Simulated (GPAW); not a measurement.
# A GW chain in GPAW: WO2 (2H monolayer), part 2 of 2

How does a plane-wave GW calculation on WO2 (2H monolayer) run from the first input to the gap?

GPAW 26.7.0; LDA and many-body steps on it, plane waves. Known limits of the many-body steps: not at the basis limit; no spin-orbit coupling.

So far. Step 3 (Ground state): The gap is indirect, with the least direct gap 0.59 eV higher. Step 4 (Empty states on the mesh, 9×9×1 mesh, 161 bands): On this mesh the gap is 1.448 eV.

### 5. Screening and self-energy, 9×9×1 mesh, 70 bands, screening to 48 eV

G0W0 replaces the xc potential by the self-energy, built once from these orbitals. Only a window of levels is corrected, while the sums run over the empty bands that the input names.

This step: G0W0 on LDA, plane waves, PAW.

The input, run.py:

```python
import json
import numpy as np
from gpaw.mpi import world
from gpaw.response.g0w0 import G0W0

gw = G0W0('full.gpw',
    filename='gw',
    kpts=[0, 6],
    bands=(11, 15),
    ecut=48,
    nbands=70,
    truncation='2D',
    integrate_gamma='sphere',
    q0_correction=True,
    frequencies={'type': 'nonlinear', 'domega0': 0.15, 'omega2': 15.0},
    eta=0.1,
    nblocksmax=True)
gw.calculate()
res = {mode: {k: v for k, v in r.items() if k != 'sigma_eskwn'}
       for mode, r in gw.all_results.items()}

if world.rank == 0:
    with open('result.json', 'w') as f:
        json.dump(res, f, default=lambda x: x.tolist())
```

On the command line:

```sh
mpirun -n 8 gpaw python run.py
```

Numbers of over 12 decimals in the logs are rounded to 6 here.

Log:

```text
Using integrator: PointIntegrator
NonLinearFrequencyDescriptor(from 0.000 to 121.535 eV, 187 points)
Nonperiodic BCs:  [False False  True]
Using integrator: PointIntegrator
NonLinearFrequencyDescriptor(from 0.000 to 121.535 eV, 187 points)
Nonperiodic BCs:  [False False  True]
Applying analytical 2D correction to W:
    Evaluating Gamma point contribution to W on a 21x21x1 grid
  ___  _ _ _
 |   || | | |
 | | || | | |
 |__ ||_____|
 |___|

BZ k-points: Symmetries present (total): 12

  [... matrices ...]
81 k-points: 9 x 9 x 1 Monkhorst-Pack grid
12 k-points in the irreducible part of the Brillouin zone
       k-points in crystal coordinates                weights
   0:     0.00000000    0.00000000    0.00000000          1/81
   1:     0.11111111    0.00000000    0.00000000          6/81
   2:     0.22222222   -0.11111111    0.00000000          6/81
   3:     0.22222222    0.00000000    0.00000000          6/81
   4:     0.33333333   -0.11111111    0.00000000         12/81
   5:     0.33333333    0.00000000    0.00000000          6/81
   6:     0.33333333    0.33333333    0.00000000          2/81
   7:     0.44444444   -0.22222222    0.00000000          6/81
   8:     0.44444444   -0.11111111    0.00000000         12/81
   9:     0.44444444    0.00000000    0.00000000          6/81
          ...
  11:     0.44444444    0.44444444    0.00000000          6/81

Distributing spins, k-points and bands (1 x 2 x 4) over 1 process
Number of blocks: 8

Quasi particle states:
k-points (IBZ indices): [0, 6]
Band range: (11, 15)
  [... matrices ...]
Computational parameters:
Plane wave cut-off: 48 eV
Number of bands: 70
Coulomb cutoff: 2D
Broadening: 0.1 eV

fxc modes: GW
Kernel: RPA
Using full-frequency real axis integration
Summing all q:

Calculating screened Coulomb potential
2D Coulomb truncation
NonLinearFrequencyDescriptor(from 0.000 to 121.535 eV, 187 points)
Removing empty qpoint cache files...

Calculating chi0 body with:
    Ground state adapter containing:
    Number of spins: 1
    Number of kpoints: 81
    Number of irreducible kpoints: 12
    Number of completely occupied states: 13
    Number of partially occupied states: 13
    Occupied states memory: 4.0625 M / cpu

    Linear response parametrization:
    q_c: [0.0, 0.0, 0.0]
    Number of frequency points: 187
    Planewave cutoff: 48.0
    Number of bands: 70
    Number of planewaves: 81
    Broadening (eta): 0.1
    comm.size: 8
    kncomm.size: 1
    blockcomm.size: 8

    Memory estimate of potentially large arrays:
        chi0_wGG: 2.340139 M / cpu
Integrating chi0 body.

Symmetries of q_c:
    Direct symmetries (Uq -> q): 12
    Indirect symmetries (TUq -> q): 12
In total 24 allowed symmetries.

  [... matrices ...]
12 groups of equivalent kpoints. 85.185185% reduction.

Integral kind: spectral function
Integrating chi0 head and wings.

Symmetries of q_c:
    Direct symmetries (Uq -> q): 12
    Indirect symmetries (TUq -> q): 12
In total 24 allowed symmetries.

  [... matrices ...]
12 groups of equivalent kpoints. 85.185185% reduction.

Integral kind: spectral function wings

Calculating chi0 body with:
    Ground state adapter containing:
    Number of spins: 1
    Number of kpoints: 81
    Number of irreducible kpoints: 12
    Number of completely occupied states: 13
    Number of partially occupied states: 13
    Occupied states memory: 4.0625 M / cpu

[... the further q-points ...]

Results:
f:      Occupation numbers
eps:     KS-eigenvalues [eV]
vxc:     KS vxc [eV]
exx:     Exact exchange [eV]
sigma:   Self-energies [eV]
dsigma:  Self-energy derivatives
Z:       Renormalization factors
qp:      QP-energies [eV]

k-point 0 (0): (0.000, 0.000, 0.000)                GW
band       f     eps     vxc     exx   sigma  dsigma       Z      qp
                                                                   GW
  11   1.000  -4.824 -19.775 -25.026   4.817  -0.384   0.722  -5.137
  12   1.000  -1.060 -20.611 -21.740   1.524  -0.293   0.773  -0.754
  13   0.000   0.973 -22.994 -18.372  -2.112  -0.310   0.763   2.889
  14   0.000   0.974 -22.994 -18.372  -2.112  -0.310   0.763   2.889

k-point 1 (6): (0.333, 0.333, 0.000)                GW
band       f     eps     vxc     exx   sigma  dsigma       Z      qp
                                                                   GW
  11   1.000  -5.108 -21.233 -26.782   5.111  -0.414   0.707  -5.417
  12   1.000  -2.764 -20.795 -22.028   1.688  -0.294   0.773  -2.412
  13   0.000   0.388 -22.168 -17.524  -2.236  -0.289   0.776   2.255
  14   0.000   3.727 -24.603 -17.333  -4.429  -0.393   0.718   5.767
```

The job ended after 48 s (8 MPI ranks of Arm Neoverse V1, shared host; peak memory 2.9 GiB).

This step gave:

| Item | Value |
| --- | --- |
| G0W0 gap on the points computed | 3.009 eV |
| least direct G0W0 gap on the computed points | 3.643 eV |
| Z at the valence top | 0.7733 |
| Z at the conduction bottom | 0.7758 |
| starting gap on the mesh | 1.448 eV |
| k of the valence top | 0, 0, 0 |
| k of the conduction bottom | 0.3333, 0.3333, 0 |

The gap on the mesh goes from 1.45 eV to 3.01 eV, a correction of +1.56 eV.

Limits: finite bands, cutoff and mesh; no spin-orbit coupling. v1 is the top filled band, c1 the lowest empty one. The levels before and after the correction (eV, zero at the valence-band top of each column):

```csv
,conduction bottom,valence top
Kohn-Sham,1.45,0.00
G0W0,3.01,0.00
```

```csv
,level,energy (eV)
Kohn-Sham,Γ v2,-3.764
Kohn-Sham,Γ v1,0.000
Kohn-Sham,Γ c1-c2,2.034
Kohn-Sham,(0.333 0.333 0) v2,-4.047
Kohn-Sham,(0.333 0.333 0) v1,-1.703
Kohn-Sham,(0.333 0.333 0) c1,1.448
Kohn-Sham,(0.333 0.333 0) c2,4.787
G0W0,Γ v2,-4.383
G0W0,Γ v1,0.000
G0W0,Γ c1-c2,3.643
G0W0,(0.333 0.333 0) v2,-4.663
G0W0,(0.333 0.333 0) v1,-1.657
G0W0,(0.333 0.333 0) c1,3.009
G0W0,(0.333 0.333 0) c2,6.521
```

### 6. Where the time went

Times are wall times on 8 MPI ranks of Arm Neoverse V1, shared host, good to a factor of about two.

```csv
step,time,share,memory (GiB)
relaxation,33 s,27 %,1.6
ground state,8 s,6 %,1.3
empty states on the mesh,34 s,28 %,1.5
screening and self-energy,48 s,39 %,2.9
```

### 7. Outcome

| Item | Value |
| --- | --- |
| LDA gap | 1.45 eV, indirect |
| G0W0 gap on the mesh | 3.01 eV |
| GW settings | 9×9×1 mesh, 70 bands, screening to 48 eV, full frequency, Hilbert transform |
| known limits | not at the basis limit; no spin-orbit coupling |

What this shows: G0W0 moves the gap on the mesh from 1.45 eV to 3.01 eV (+1.56 eV), with Z of 0.77 and 0.78 at the edges. Only 2 of the mesh's irreducible points were corrected, so a valley elsewhere could overtake. Bands and cutoff are finite, so the gap is not at the basis limit. The miss can reach some tenths of an eV and take either sign; the mesh is an error of its own. These stock PAW sets were not made for GW; the filled d or f shell of W lies in the frozen core, which bears on start and correction. In the G0W0 run levels were corrected at 2 k points alone, so a gap called «on the mesh» is the least over those, and an edge elsewhere would be missed. The many-body steps are scalar-relativistic: spin-orbit coupling is not in them.

[Paths, hosts, dates, memory and timing lines, banners, echoed tables and standing remarks are left out of the program output.]

[Logs are printed without paths, hosts, clocks, repeated set-up lines and the standing remarks that a program may print on its own settings, such as how far it seeks lower states.]

[Runs of the session that timed out or met a known fault of the program may be left out.]

[Hosts, paths, dates, database ids (printed as entryN), source tags and the programs' standing remarks are cut or masked in the printed files.]
